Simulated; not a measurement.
# The stack of honeycomb InSb under stanene, shifted by a third of the diagonal under a gate, part 2 of 4

How does the stack of honeycomb InSb under stanene, shifted by a third of the diagonal take up charge from its gate?

Plane-wave DFT, PBEsol-D3(BJ), built-in PAW.

So far. Step 2 (Relaxation): The lattice constant a goes from 4.660 to 4.536 Å.

### Step 3. Gated layer, added electrons 0, start network

The slab is cut off from its images along the normal. A charged sheet stands for each gate, the layer takes the opposite charge, and a barrier ahead of the sheet keeps electrons from leaking to it. The uncharged case sets the zero; a dense mesh is needed because few carriers fill a small part of the zone.

The cell differs from the one that the last finished run ended in (c 40.200 → 39.234 Å).

input.yaml

```yaml
crystal:
  lattice:
    - [4.5360455595, 0.0, 0.0]
    - [-2.2680227797, 3.9283306872, 0.0]
    - [0.0, 0.0, 39.2343830626]
  atoms:
    - { symbol: Sb, position: [0.6666666667, 0.3333333333, 0.440939774] }
    - { symbol: In, position: [0.3333333333, 0.6666666667, 0.4635811987] }
    - { symbol: Sn, position: [0.0, 0.0, 0.5346569852] }
    - { symbol: Sn, position: [0.6666666667, 0.3333333333, 0.559060226] }
  periodic: [true, true, false]
  symmetry: { detect: true }
kpoints:
  mp_grid: { grid: [48, 48, 1] }
  band_path:
    path: [[0, 0, 0], [0.5, 0, 0], [0.33333333, 0.33333333, 0], [0, 0, 0]]
    npoints: 16
hamiltonian:
  xc: pbesol
  dispersion: d3bj
scf:
  occupations: { method: fermi_dirac, width: 0.05 }
  convergence: { dr2_threshold: 1.0e-10 }
output:
  forces: true
  eigenvalues: true
  dos: { projected: true, e_range: [-3, 3], de: 0.01 }
  write_potential: true
  write_density: true
  volumetric_format: npy
  elf: true
external_charges:
  - { charge: 0, barrier: 10, axis: 3, height: 24.934, sigma: 0.25 }
```

Launch:

```sh
$ dft run input.yaml --threads 4 --pin off --max-ram 12288MiB --backend cpu --events-out ev --progress --plain --runs-dir out
```

Numbers of over 12 decimals in the logs are rounded to 6 here.

Log:

```text
[...]
Crystal: 4 atoms, lattice volume = 699.121 Å³
Basis set: ecut = 420 eV, 13697 PW (Γ), exchange–correlation on 64×64×540 points (8 copies of the dense FFT grid, shifted against one another)
Bands: 34, of which v1, the nominal top of the filled ones, is band 28 counted from 1 (27 counted from 0)
Symmetry: 6 space group operations
[...]
k-points: 217 of 2304 (time reversal used)
[...]
SCF iter   1: F=—  HF=-23832.239657 eV  |F-HF|=—  |Δ(HF+E_count)|=         —  Δρ=2.09e-3  dr2=1.31e-1  ethr=1.77e-3  ⟨swp⟩=16.1  Hψ=56459  notcnv=0
[...]
SCF iter  10: F=-23832.218815 eV  HF=-23832.218815 eV  |F-HF|=2.10e-9  |Δ(HF+E_count)|=   3.33e-9  Δρ=6.61e-8  dr2=5.44e-11  ethr=1.00e-12  ⟨swp⟩=17.6  Hψ=69239  notcnv=0
SCF 1 converged in 10 iterations: F = -23832.218815 eV  dr2 = 5.44e-11
[...]
NSCF: frozen V_eff on 49 k-points
SCF converged after 10 iterations
Free energy (F): -23832.218815 eV
[...]
Internal energy: -23832.208722 eV  (E = F + TS)
E sigma→0 (E₀):  -23832.213769 eV
Entropy (-TS):   -0.010092 eV (-2.523 meV/atom)
Fermi energy:    -4.538517 eV
[...]
--- Forces (eV/Å), atoms and charges each counted from 1 ---
  atom   1  Sb     0.00000000     0.00000000     0.00187336
  atom   2  In     0.00000000    -0.00000000    -0.00365683
  atom   3  Sn    -0.00000000    -0.00000000    -0.00182831
  atom   4  Sn     0.00000000     0.00000000    -0.07770289
  external charge   1     0.00000000     0.00000000     0.08131316
  max |Σ_I F_I| component, the external charges' with the atoms': 1.52e-6 eV/Å
--- Band table (eV; the first three rows and the last of 217) ---
  k-point 0: bands = [... 24 lower, -4.6939, -4.6939, -4.5653, -4.5653, -3.8213, -3.5539, -2.4025, -1.4781, ... 2 higher]
  k-point 1: bands = [... 24 lower, -4.7746, -4.7091, -4.6167, -4.5678, -3.7436, -3.4970, -2.4002, -1.5027, ... 2 higher]
  k-point 2: bands = [... 24 lower, -4.9649, -4.7509, -4.7362, -4.5784, -3.5723, -3.3530, -2.3935, -1.5652, ... 2 higher]
  k-point 216: bands = [... 24 lower, -7.4662, -7.4288, -5.5083, -4.6414, -4.2509, -3.8708, -0.1849, -0.0631, ... 2 higher]
```

Run time: 3.5 min. Hardware: 4 threads of Intel Xeon Platinum 8259CL at 2.50GHz (Skylake/Cascade Lake), shared host; peak memory 3.7 GiB; 14 min of CPU time.

This step gave:

```
energy at zero smearing                                                             : -23832.2138 eV
gap along the path                                                                  : 0.04026 eV
smallest direct gap along the path                                                  : 0.3905 eV
gap, the smaller of path and mesh                                                   : 0.04026 eV
potential beyond the upper barrier and gate, less the barrier, from the Fermi level : 4.155 eV
```

Running mean over a fixed 2.8 Å (it still follows the layers) of the planar mean; beyond a gate it holds the 10 eV model barrier. Table of electron's electrostatic potential energy less the Fermi level by z:

z (Å), electron's electrostatic potential energy less the Fermi level (eV) and a bar from the least value:
```
        4        4.9 ###############
        5        4.9 ###############
        6        4.9 ###############
        7        4.9 ###############
        8        4.9 ###############
        9        4.9 ###############
       10        4.9 ###############
       11        4.9 ###############
       12        4.9 ###############
       13        4.9 ###############
       14        4.9 ###############
       15        4.4 ##############
       16        1.7 #########
       17       -2.7 ##
       18       -4.1 
       19       -1.9 ####
       20       -0.1 ######
       21       -1.3 #####
       22       -1.1 #####
       23        1.4 #########
       24        5.1 ###############
       25        9.4 ######################
       26       13.0 ############################
       27       14.2 ##############################
       28       14.2 ##############################
       29       14.2 ##############################
       30       14.2 ##############################
       31       14.2 ##############################
       32       14.2 ##############################
       33       14.2 ##############################
       34       14.2 ##############################
       35       14.2 ##############################
```

The density of states has structure finer than the step of the table below, so its rows give means over 0.2 eV, whole bins alone (the curve runs from -3 to 2.01 eV). Peaks (eV: height): -2.25: 8.06, -1.62: 6.81, -0.77: 7.21, -0.67: 4.86, -0.49: 5.91, 0.31: 4.55, 1.18: 4.49.

Density of states against energy, zero at the Fermi level of the run, which the smearing sets inside the gap; means over each step:

energy (eV), density of states (states/eV a cell) and a bar from the least value:
```
     -2.8       1.47 #####
     -2.6       1.58 ######
     -2.4       2.36 ############
     -2.2       4.72 ##############################
     -2.0       2.17 ###########
     -1.8       1.79 ########
     -1.6       4.19 ##########################
     -1.4       3.16 ##################
     -1.2       2.90 ################
     -1.0       2.03 #########
     -0.8       2.74 ###############
     -0.6       3.95 ########################
     -0.4       4.34 ###########################
     -0.2       3.08 #################
      0.0       0.79 
      0.2       1.87 ########
      0.4       1.84 ########
      0.6       1.01 ##
      0.8       1.52 ######
      1.0       2.42 ############
      1.2       3.21 ##################
      1.4       2.60 ##############
      1.6       2.88 ################
      1.8       1.53 ######
```

Projected DOS per atom over height of the atomic layer and energy from the Fermi level. Layers: Sb In Sn Sn from below.

Values in states/eV, 22 rows by 4 columns, each cell a mean:
```
0.33 0.26 0.39 0.34
0.82 0.54 0.47 0.72
0.69 0.63 0.45 0.75
0.70 0.89 0.52 0.93
0.44 0.66 0.41 0.76
0.18 0.38 0.31 0.38
0.14 0.18 0.35 0.41
0.59 0.27 0.49 1.05
0.27 0.13 0.21 0.28
0.91 0.20 0.92 0.51
1.65 0.56 1.13 0.93
1.49 0.45 0.76 1.02
0.87 0.32 0.46 0.60
0.95 0.39 0.52 0.63
1.07 0.50 0.62 0.73
1.33 0.73 0.90 0.96
0.71 0.45 0.57 0.56
0.59 0.45 0.55 0.50
1.23 1.08 1.24 1.06
0.53 0.48 0.55 0.46
0.39 0.37 0.42 0.34
0.30 0.29 0.36 0.29
```
Columns: height of the atomic layer (Å) from 17.3 to 21.9 (not evenly spaced); rows upwards: energy from the Fermi level (eV) from -2.98 to 1.97.

Electronic bands along the path, in eV, zero at the Fermi level of the run, which the smearing sets inside the gap:

| point | band 25 | band 26 | band 27 | band 28 | band 29 | band 30 | band 31 | band 32 |
| --- | --- | --- | --- | --- | --- | --- | --- | --- |
| Γ | -0.16 | -0.16 | -0.03 | -0.03 | 0.72 | 0.98 | 2.14 | 3.06 |
| halfway | -2.30 | -1.11 | -0.73 | -0.64 | 1.09 | 1.54 | 2.23 | 3.75 |
| M | -1.82 | -1.68 | -1.14 | -0.54 | 0.01 | 0.83 | 1.91 | 3.21 |
| halfway | -2.66 | -2.12 | -1.27 | -0.36 | 0.25 | 1.17 | 3.15 | 3.46 |
| K | -2.93 | -2.89 | -0.97 | -0.10 | 0.29 | 0.67 | 4.35 | 4.48 |
| halfway | -2.23 | -1.67 | -1.30 | -0.57 | 1.37 | 1.86 | 2.86 | 3.61 |
| Γ | -0.16 | -0.16 | -0.03 | -0.03 | 0.72 | 0.98 | 2.14 | 3.06 |

Force by atom:

| atom | x (eV/Å) | y (eV/Å) | z (eV/Å) | size |
| --- | --- | --- | --- | --- |
| Sb1 | 0.0000 | 0.0000 | 0.0019 | 0.0019 |
| In2 | 0.0000 | 0.0000 | -0.0037 | 0.0037 |
| Sn3 | 0.0000 | 0.0000 | -0.0018 | 0.0018 |
| Sn4 | 0.0000 | 0.0000 | -0.0777 | 0.0777 |

ELF in the ca plane at fractional y = 0.333, with atoms of Sb and Sn within 0.2 Å of it. It is the smooth field of the valence electrons, not physical close to the nuclei.

Ten even steps from '0' (0.00) to '9' (0.77), each cell a mean:
```
00000000023678766776421245665566642100000000
00000000146898544466421134443445664200000000
00000001258996311245520123321134675210000000
00000001368985200135520023310014575310000000
00000001358996300145520123320024575310000000
00000001247997532356520123332245664200000000
00000000135788655676421235554456653100000000
00000000012456666665321245666666531000000000
00000000000112344444321355555543210000000000
00000000000000123333322355444321100000000000
00000000000001223333322355544432100000000000
00000000001234556554321355666654321000000000
```
Columns run along c (16.0 Å, from fractional 0.30 to 0.70 of the cell), rows up along a (4.5 Å). Atoms in or near the plane, at fractional coordinates: Sb at (0.44, 0.67), Sn at (0.56, 0.67).

Valence density in the ca plane at fractional y = 0.333, with atoms of Sb and Sn within 0.2 Å of it. It is the smooth field of the valence electrons, not physical close to the nuclei.

Ten steps, logarithmic in the rise over the least value, from '0' (0 e/Å³) to '9' (17 e/Å³), each cell a mean:
```
00000000000001122211000001122211000000000000
00000000000011344321000001234431000000000000
00000000000012577531100001357752100000000000
00000000000013699742100001379963100000000000
00000000000013689631100001368863100000000000
00000000000012356421000001246542100000000000
00000000000001223221000001123221000000000000
00000000000000111111000001111110000000000000
00000000000000001111000011111100000000000000
00000000000000001111100011111000000000000000
00000000000000001111000011111000000000000000
00000000000000011111000011111100000000000000
```
Columns run along c (16.0 Å, from fractional 0.30 to 0.70 of the cell), rows up along a (4.5 Å). Atoms in or near the plane, at fractional coordinates: Sb at (0.44, 0.67), Sn at (0.56, 0.67).

Electrostatic potential energy in the ca plane at fractional y = 0.333, with atoms of Sb and Sn within 0.2 Å of it. With pseudopotentials it is smooth inside the atoms' cores, unlike the true potential.

Ten even steps from '0' (-27 eV) to '9' (9 eV), each cell a mean:
```
77777777777777777766545667777766555567777799
77777777777777777763101467777765211256777799
77777777777777777640000156777652266225677799
77777777777777777630000046777651599515677799
77777777777777777630000046777652499425677799
77777777777777777651000256777764133146677799
77777777777777777765323567777765433466777799
77777777777777777776666666777666666667777799
77777777777777777777666666677666666777777799
77777777777777777777766666676665666777777799
77777777777777777777766666676665666777777799
77777777777777777777666666777666666677777799
```
Columns run along c (16.0 Å, from fractional 0.25 to 0.66 of the cell; values clipped at the 3rd and 97th percentile), rows up along a (4.5 Å). Atoms in or near the plane, at fractional coordinates: Sb at (0.44, 0.67), Sn at (0.56, 0.67).

The gap, the smaller of path and mesh, is 0.040 eV.

### Step 4. Gated layer, added electrons 0.5×10¹³ per cm², start atoms

input.yaml, the sections that differ from step 3:

```yaml
total_charge: -0.00891
kpoints:
  mp_grid: { grid: [48, 48, 1] }
output:
  forces: true
  eigenvalues: true
  write_potential: true
  write_density: true
  volumetric_format: npy
external_charges:
  - { charge: 0, barrier: 10, axis: 3, height: 24.934, sigma: 0.25 }
  - { charge: 0.00891, axis: 3, height: 26.434, sigma: 0.42 }
# crystal, hamiltonian, scf: as in step 3
```

Log:

```text
[...]
Crystal: 4 atoms, lattice volume = 699.121 Å³
Basis set: ecut = 420 eV, 13697 PW (Γ), exchange–correlation on 64×64×540 points (8 copies of the dense FFT grid, shifted against one another)
Bands: 34, of which v1, the nominal top of the filled ones, is band 28 counted from 1 (27 counted from 0)
Symmetry: 6 space group operations
[...]
k-points: 217 of 2304 (time reversal used)
[...]
SCF iter  12: F=-23832.254625 eV  HF=-23832.254625 eV  |F-HF|=1.35e-9  |Δ(HF+E_count)|=   1.48e-9  Δρ=3.45e-8  dr2=9.03e-12  ethr=1.00e-12  ⟨swp⟩=10.0  Hψ=47928  notcnv=0
SCF 1 converged in 12 iterations: F = -23832.254625 eV  dr2 = 9.03e-12
[...]
SCF converged after 12 iterations
Free energy (F): -23832.254625 eV
[...]
Internal energy: -23832.244587 eV  (E = F + TS)
E sigma→0 (E₀):  -23832.249606 eV
Entropy (-TS):   -0.010039 eV (-2.510 meV/atom)
Fermi energy:    -4.391139 eV
[...]
--- Forces (eV/Å), atoms and charges each counted from 1 ---
  atom   1  Sb     0.00000000     0.00000000     0.00207998
  atom   2  In    -0.00000000    -0.00000000    -0.00357740
  atom   3  Sn    -0.00000000    -0.00000000    -0.00205161
  atom   4  Sn     0.00000000     0.00000000    -0.08073758
  external charge   1     0.00000000     0.00000000     0.08468839
  external charge   2     0.00000000     0.00000000    -0.00040179
  max |Σ_I F_I| component, the external charges' with the atoms': 1.07e-8 eV/Å
--- Band table (eV; the first three rows and the last of 217) ---
  k-point 0: bands = [... 24 lower, -4.5491, -4.5491, -4.4243, -4.4243, -3.6809, -3.4130, -2.2744, -1.3371, ... 2 higher]
  k-point 1: bands = [... 24 lower, -4.6303, -4.5645, -4.4757, -4.4267, -3.6029, -3.3561, -2.2721, -1.3617, ... 2 higher]
  k-point 2: bands = [... 24 lower, -4.8213, -4.6066, -4.5954, -4.4368, -3.4310, -3.2123, -2.2651, -1.4242, ... 2 higher]
  k-point 216: bands = [... 24 lower, -7.3261, -7.2844, -5.3677, -4.5042, -4.1162, -3.7282, -0.0591, 0.0736, ... 2 higher]
```

Wall time 3.8 min (4 threads); peak memory 3.6 GiB.

Numbers from this step:

| Quantity | Value |
| --- | --- |
| energy at zero smearing | -23832.2496 eV |
| potential beyond the upper barrier and gate, less the barrier, from the Fermi level | 3.863 eV |

Force by atom:

| atom | x (eV/Å) | y (eV/Å) | z (eV/Å) | size |
| --- | --- | --- | --- | --- |
| Sb1 | 0.0000 | 0.0000 | 0.0021 | 0.0021 |
| In2 | 0.0000 | 0.0000 | -0.0036 | 0.0036 |
| Sn3 | 0.0000 | 0.0000 | -0.0021 | 0.0021 |
| Sn4 | 0.0000 | 0.0000 | -0.0807 | 0.0807 |

Against the uncharged case this takes +0.29 V.

### Step 5. Gated layer, added electrons -0.5×10¹³ per cm², start atoms

Changes to input.yaml since step 4:

```diff
@@ -12,3 +12,3 @@
   symmetry: { detect: true }
-total_charge: -0.00891
+total_charge: 0.00891
 kpoints:
@@ -29,2 +29,2 @@
   - { charge: 0, barrier: 10, axis: 3, height: 24.934, sigma: 0.25 }
-  - { charge: 0.00891, axis: 3, height: 26.434, sigma: 0.42 }
+  - { charge: -0.00891, axis: 3, height: 26.434, sigma: 0.42 }
```

Log:

```text
[...]
Crystal: 4 atoms, lattice volume = 699.121 Å³
Basis set: ecut = 420 eV, 13697 PW (Γ), exchange–correlation on 64×64×540 points (8 copies of the dense FFT grid, shifted against one another)
Bands: 34, of which v1, the nominal top of the filled ones, is band 28 counted from 1 (27 counted from 0)
Symmetry: 6 space group operations
[...]
k-points: 217 of 2304 (time reversal used)
[...]
--- Band table (eV; the first three rows and the last of 217) ---
  k-point 0: bands = [... 24 lower, -4.8393, -4.8393, -4.7069, -4.7069, -3.9625, -3.6954, -2.5312, -1.6197, ... 2 higher]
  k-point 1: bands = [... 24 lower, -4.9196, -4.8544, -4.7583, -4.7097, -3.8852, -3.6385, -2.5291, -1.6443, ... 2 higher]
  k-point 2: bands = [... 24 lower, -5.1092, -4.8958, -4.8776, -4.7205, -3.7144, -3.4944, -2.5226, -1.7068, ... 2 higher]
  k-point 216: bands = [... 24 lower, -7.6069, -7.5739, -5.6496, -4.7793, -4.3862, -4.0140, -0.3117, -0.2005, ... 2 higher]
[key lines of the parts left out:]
SCF converged after 11 iterations
Free energy (F): -23832.180588 eV
Fermi energy:    -4.686544 eV
```

Elapsed: 3.5 min, on 4 threads; peak memory 3.7 GiB.

Against the uncharged case this takes -0.29 V.

### Step 6. Gated layer, added electrons 2×10¹³ per cm², start atoms

Changes to input.yaml since step 5:

```diff
@@ -12,3 +12,3 @@
   symmetry: { detect: true }
-total_charge: 0.00891
+total_charge: -0.035638
 kpoints:
@@ -29,2 +29,2 @@
   - { charge: 0, barrier: 10, axis: 3, height: 24.934, sigma: 0.25 }
-  - { charge: -0.00891, axis: 3, height: 26.434, sigma: 0.42 }
+  - { charge: 0.035638, axis: 3, height: 26.434, sigma: 0.42 }
```

Log:

```text
[...]
Crystal: 4 atoms, lattice volume = 699.121 Å³
Basis set: ecut = 420 eV, 13697 PW (Γ), exchange–correlation on 64×64×540 points (8 copies of the dense FFT grid, shifted against one another)
Bands: 34, of which v1, the nominal top of the filled ones, is band 28 counted from 1 (27 counted from 0)
Symmetry: 6 space group operations
[...]
k-points: 217 of 2304 (time reversal used)
[...]
--- Band table (eV; the first three rows and the last of 217) ---
  k-point 0: bands = [... 24 lower, -4.1189, -4.1189, -4.0054, -4.0054, -3.2651, -2.9936, -1.8947, -0.9182, ... 2 higher]
  k-point 1: bands = [... 24 lower, -4.2017, -4.1349, -4.0566, -4.0071, -3.1858, -2.9368, -1.8921, -0.9428, ... 2 higher]
  k-point 2: bands = [... 24 lower, -4.3950, -4.1782, -4.1768, -4.0161, -3.0121, -2.7934, -1.8841, -1.0052, ... 2 higher]
  k-point 216: bands = [... 24 lower, -6.9100, -6.8550, -4.9498, -4.0968, -3.7151, -3.3044, 0.3125, 0.4781, ... 2 higher]
[key lines of the parts left out:]
SCF converged after 11 iterations
Free energy (F): -23832.347676 eV
Fermi energy:    -3.953943 eV
```

Elapsed: 3.7 min, on 4 threads; peak memory 3.6 GiB; 15 min of CPU time.

Against the uncharged case this takes +1.16 V.

### Step 7. Gated layer, added electrons -2×10¹³ per cm², start atoms

Changes to input.yaml since step 6:

```diff
@@ -12,3 +12,3 @@
   symmetry: { detect: true }
-total_charge: -0.035638
+total_charge: 0.035638
 kpoints:
@@ -29,2 +29,2 @@
   - { charge: 0, barrier: 10, axis: 3, height: 24.934, sigma: 0.25 }
-  - { charge: 0.035638, axis: 3, height: 26.434, sigma: 0.42 }
+  - { charge: -0.035638, axis: 3, height: 26.434, sigma: 0.42 }
```

Log:

```text
[...]
Crystal: 4 atoms, lattice volume = 699.121 Å³
Basis set: ecut = 420 eV, 13697 PW (Γ), exchange–correlation on 64×64×540 points (8 copies of the dense FFT grid, shifted against one another)
Bands: 34, of which v1, the nominal top of the filled ones, is band 28 counted from 1 (27 counted from 0)
Symmetry: 6 space group operations
[...]
k-points: 217 of 2304 (time reversal used)
[...]
--- Band table (eV; the first three rows and the last of 217) ---
  k-point 0: bands = [... 24 lower, -5.2791, -5.2791, -5.1355, -5.1355, -4.3906, -4.1229, -2.9216, -2.0482, ... 2 higher]
  k-point 1: bands = [... 24 lower, -5.3581, -5.2936, -5.1867, -5.1387, -4.3144, -4.0659, -2.9196, -2.0728, ... 2 higher]
  k-point 2: bands = [... 24 lower, -5.5458, -5.3340, -5.3053, -5.1505, -4.1452, -3.9216, -2.9139, -2.1355, ... 2 higher]
  k-point 216: bands = [... 24 lower, -8.0328, -8.0125, -6.0772, -5.1968, -4.7947, -4.4469, -0.6974, -0.6174, ... 2 higher]
[key lines of the parts left out:]
SCF converged after 11 iterations
Free energy (F): -23832.051320 eV
Fermi energy:    -5.133521 eV
```

The job ended after 3.9 min (4 threads; peak memory 3.7 GiB).

Against the uncharged case this takes -1.18 V.

(Continued in part 3 of 4.)

[Logs are printed without paths, hosts, clocks, repeated set-up lines and the standing remarks that a program may print on its own settings, such as how far it seeks lower states.]

[Hosts, paths, dates, database ids (printed as entryN), source tags and the programs' standing remarks are cut or masked in the printed files.]

[Maps of the electrostatic potential energy from the program leave out the sawtooth potential of an applied field or a dipole correction, so their vacuum need not be flat; planar profiles and work functions include it.]
